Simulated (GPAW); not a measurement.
# Settings that the conductance of a Cu chain with one N atom in line needs, part 2 of 2

Wanted: a convergence study of zero-bias transport through a Cu chain with one N atom in line, with run times.

GPAW 26.7.0; GPAW LCAO, PAW setups; Landauer transmission from Green's functions with principal layers (ASE), zero bias.

So far, conductance (G₀): step 2 (base settings) 0.402; step 12 (k-points along the lead 2) 0.451; step 13 (k-points along the lead 4) 0.402; step 14 (k-points along the lead 8) 0.401; step 15 (k-points along the lead 30) 0.402.

### 17. Smearing: width = 0.01

Smearing helps the SCF of a metal converge, but it blurs occupations at band edges near the Fermi level.

This step: GPAW LCAO, PAW setups; Landauer transmission from Green's functions with principal layers (ASE), zero bias (GPAW 26.7.0).

File run.py:

```python
import json
import numpy as np
from ase import Atoms
from ase.transport.calculators import TransportCalculator
from gpaw import GPAW, FermiDirac
from gpaw.lcao.tools import get_lcao_hamiltonian
from scipy.linalg import eigh

# The junction with lead layers at both ends, along the third cell vector
device = Atoms(
    ['Cu', 'Cu', 'Cu', 'Cu', 'Cu', 'N', 'Cu', 'Cu', 'Cu', 'Cu', 'Cu'],
    positions=[
        [4.50000, 4.50000, 1.15000],
        [4.50000, 4.50000, 3.45000],
        [4.50000, 4.50000, 5.75000],
        [4.50000, 4.50000, 8.05000],
        [4.50000, 4.50000, 10.35000],
        [4.50000, 4.50000, 12.05740],
        [4.50000, 4.50000, 13.76480],
        [4.50000, 4.50000, 16.06480],
        [4.50000, 4.50000, 18.36480],
        [4.50000, 4.50000, 20.66480],
        [4.50000, 4.50000, 22.96480]],
    cell=[[9.0, 0.0, 0.0], [0.0, 9.0, 0.0], [0.0, 0.0, 24.1148]],
    pbc=True)

# One principal layer of the lead: the first 3 atoms of the device
lead = Atoms(
    ['Cu', 'Cu', 'Cu'],
    positions=[
        [4.50000, 4.50000, 1.15000],
        [4.50000, 4.50000, 3.45000],
        [4.50000, 4.50000, 5.75000]],
    cell=[[9.0, 0.0, 0.0], [0.0, 9.0, 0.0], [0.0, 0.0, 6.9]],
    pbc=True)

settings = dict(mode='lcao', basis='szp(dzp)', xc='PBE', h=0.18,
                occupations=FermiDirac(0.01), maxiter=250,
                mixer=dict(beta=0.1, nmaxold=8, weight=100.0),
                convergence=dict(density=0.0001))
energies = np.arange(-2, 2 + 1e-9, 0.05)
eta = 0.0001
n1, n2 = 1, 1
# k and -k transmit alike, so half of the mesh across the current serves
mesh = [(i, j) for i in range(n1) for j in range(n2) if (i, j) <= (-i % n1, -j % n2)]
weights = np.array([1 if (i, j) == (-i % n1, -j % n2) else 2 for i, j in mesh]) / (n1 * n2)

# [... helper functions left out ...]
fermi_lead = ground_state(lead, (1, 1, 16), 'lead.txt')
fermi_device = ground_state(device, (1, 1, 3), 'device.txt')
# [... loop over the mesh left out, but for ...]
        # Shift the lead onto the potential of the device's first layer
        shift = ((H[:, 0, 0] - H0[:, 0, 0]) / S0[0, 0]).real.mean()
# [...]
kT = 8.617333e-5 * 300
bias = [0.1, 0.2, 0.5, 1.0, 1.5, 2.0]
# [... integrals and printing left out ...]
```

Launch:

```console
> OMP_NUM_THREADS=1 OPENBLAS_NUM_THREADS=1 python run.py
```

Elapsed: 59 s, on 1 thread of Arm Neoverse V2, shared host; peak memory 1.1 GiB.

This step gave:

```yaml
conductance: 0.3774 G₀
largest_coupling_past_the_next_principal_layer: 4.63e-5 eV
largest_misfit_of_the_first_principal_layer: 0.1826 eV
shift_that_aligns_the_lead: -0.1178 eV
transmission_at_the_fermi_level_one_spin: 0.3752
```

One spin. Transmission, zone mean against energy, zero at the Fermi level:

```tsv
energy (eV)	transmission, zone mean
-2.00	1.8e-4
-1.90	6.6e-5
-1.80	0.00256
-1.70	0.245
-1.65	0.794
-1.55	0.974
-1.45	0.182
-1.35	0.138
-1.25	0.281
-1.15	1.12
-1.05	0.735
-0.90	0.540
-0.80	0.626
-0.70	0.733
-0.60	0.768
-0.50	0.716
-0.40	0.650
-0.25	0.561
-0.15	0.595
-0.05	0.398
0.00	0.375
0.05	0.354
0.15	0.319
0.25	0.290
0.40	0.255
0.50	0.237
0.60	0.222
0.70	0.208
0.80	0.196
0.90	0.187
1.05	0.175
1.15	0.169
1.25	0.163
1.35	0.158
1.45	0.154
1.55	0.151
1.70	0.147
1.80	0.144
1.90	0.142
2.00	0.141
```

Not self-consistent under bias; the bias window is split evenly. Current through one cell, from the zero-bias transmission against bias:

```tsv
bias (V)	current through one cell, from the zero-bias transmission (μA)
0.100	2.93
0.200	5.94
0.500	15.7
1.000	33.1
1.500	51.5
2.000	66.7
```

The conductance, 0.377 G₀, lies 6.2 % below that of the base run.

### 18. Smearing: width = 0.03

run.py: that of step 17 with these lines changed.

```diff
@@ -37,3 +37,3 @@
 settings = dict(mode='lcao', basis='szp(dzp)', xc='PBE', h=0.18,
-                occupations=FermiDirac(0.01), maxiter=250,
+                occupations=FermiDirac(0.03), maxiter=250,
                 mixer=dict(beta=0.1, nmaxold=8, weight=100.0),
```

It took 51 s on 1 thread; peak memory 1.1 GiB.

This step gave:

```
conductance                                 : 0.4334 G₀
largest misfit of the first principal layer : 0.1632 eV
shift that aligns the lead                  : -0.09643 eV
transmission at the Fermi level (one spin)  : 0.3856
```

One spin. The transmission, zone mean by energy, zero at the Fermi level:

```tsv
energy (eV)	transmission, zone mean
-2.00	1.2e-4
-1.80	7.2e-4
-1.65	0.868
-1.60	0.445
-1.55	0.627
-1.45	0.262
-1.25	0.226
-1.10	1.03
-1.05	0.854
-0.85	0.589
-0.65	0.725
-0.60	0.739
-0.50	0.722
-0.30	0.628
-0.10	1.62
0.00	0.386
0.10	0.345
0.30	0.284
0.50	0.241
0.65	0.218
0.85	0.194
1.05	0.177
1.25	0.165
1.45	0.155
1.60	0.150
1.80	0.145
2.00	0.141
```

Not self-consistent under bias; the bias window is split evenly. Table of current through one cell, from the zero-bias transmission by bias:

```tsv
bias (V)	current through one cell, from the zero-bias transmission (μA)
0.100	3.54
0.200	8.00
0.500	20.5
1.000	38.6
1.500	56.7
2.000	72.5
```

The conductance, 0.433 G₀, lies 7.7 % above that of the base run. At -0.1 eV T drops to or jumps from 1.62 where the lead's channel count changes: a band edge of the lead lies in the thermal window, and enters the average.

### 19. Smearing: width = 0.2

run.py: that of step 18 with these lines changed.

```diff
@@ -37,3 +37,3 @@
 settings = dict(mode='lcao', basis='szp(dzp)', xc='PBE', h=0.18,
-                occupations=FermiDirac(0.03), maxiter=250,
+                occupations=FermiDirac(0.2), maxiter=250,
                 mixer=dict(beta=0.1, nmaxold=8, weight=100.0),
```

Elapsed: 35 s, on 1 thread; peak memory 1.1 GiB.

The conductance, 0.368 G₀, lies 8.6 % below that of the base run.

### 20. Smearing: width = 0.4

run.py: that of step 19 with these lines changed.

```diff
@@ -37,3 +37,3 @@
 settings = dict(mode='lcao', basis='szp(dzp)', xc='PBE', h=0.18,
-                occupations=FermiDirac(0.2), maxiter=250,
+                occupations=FermiDirac(0.4), maxiter=250,
                 mixer=dict(beta=0.1, nmaxold=8, weight=100.0),
```

Wall time 35 s (1 thread); peak memory 1.1 GiB.

The conductance, 0.314 G₀, lies 22 % below that of the base run.

### 21. Convergence in the smearing

This step: convergence of the conductance (GPAW 26.7.0).

Table of conductance by smearing:

```tsv
smearing (eV)	conductance (G₀)
0.010	0.377
0.030	0.433
0.100	0.402
0.200	0.368
0.400	0.314
```

### 22. Summary of results

```
conductance at the base settings                         : 0.402 G₀
range over the k-points along the junction cell (1 to 6) : 0.367 to 0.407 G₀
range over the broadening (1.0e-6 to 0.05 eV)            : 0.248 to 0.403 G₀
range over the k-points along the lead (2 to 30)         : 0.401 to 0.451 G₀
range over the smearing (0.01 to 0.4 eV)                 : 0.314 to 0.433 G₀
```

In words: At the base settings the conductance, averaged at 300 K, is 0.402 G₀. In the k-points along the junction cell, 2 already gives the conductance within 3 % of the finest value tried; currents at finite bias may need more. In the broadening, 0.001 eV already gives the conductance within 3 % of the finest value tried; currents at finite bias may need more. In the k-points along the lead, 4 already gives the conductance within 3 % of the finest value tried; currents at finite bias may need more. The smearing of the SCF moves the conductance between 0.314 and 0.433 G₀; a narrow width also needs more k-points. T is read at the junction's Fermi level after the lead is aligned to it, so the test of the lead's mesh is blind to a shift of the lead's own level. Over the ranges tried, the broadening moves it most, counted as a ratio. The geometry was built from estimated bond lengths and not relaxed, so the numbers describe this model structure. The run had no spin polarisation, so a magnetic state, which chains and small molecules with open shells often have, wasn't tested. An evenly spaced straight chain is an idealisation: free chains tend to dimerise, zigzag or, where a band edge lies near the Fermi level, turn magnetic. The currents use the zero-bias T(E) throughout, which holds only while the bias is small against the distance to the nearest feature. The thermopower isn't quoted: it samples T(E) farther from the Fermi level than the conductance does, and the energy grid wasn't tested for it.

[Logs are printed without paths, hosts, clocks, repeated set-up lines and the standing remarks that a program may print on its own settings, such as how far it seeks lower states.]

[Hosts, paths, dates, database ids (printed as entryN), source tags and the programs' standing remarks are cut or masked in the printed files.]
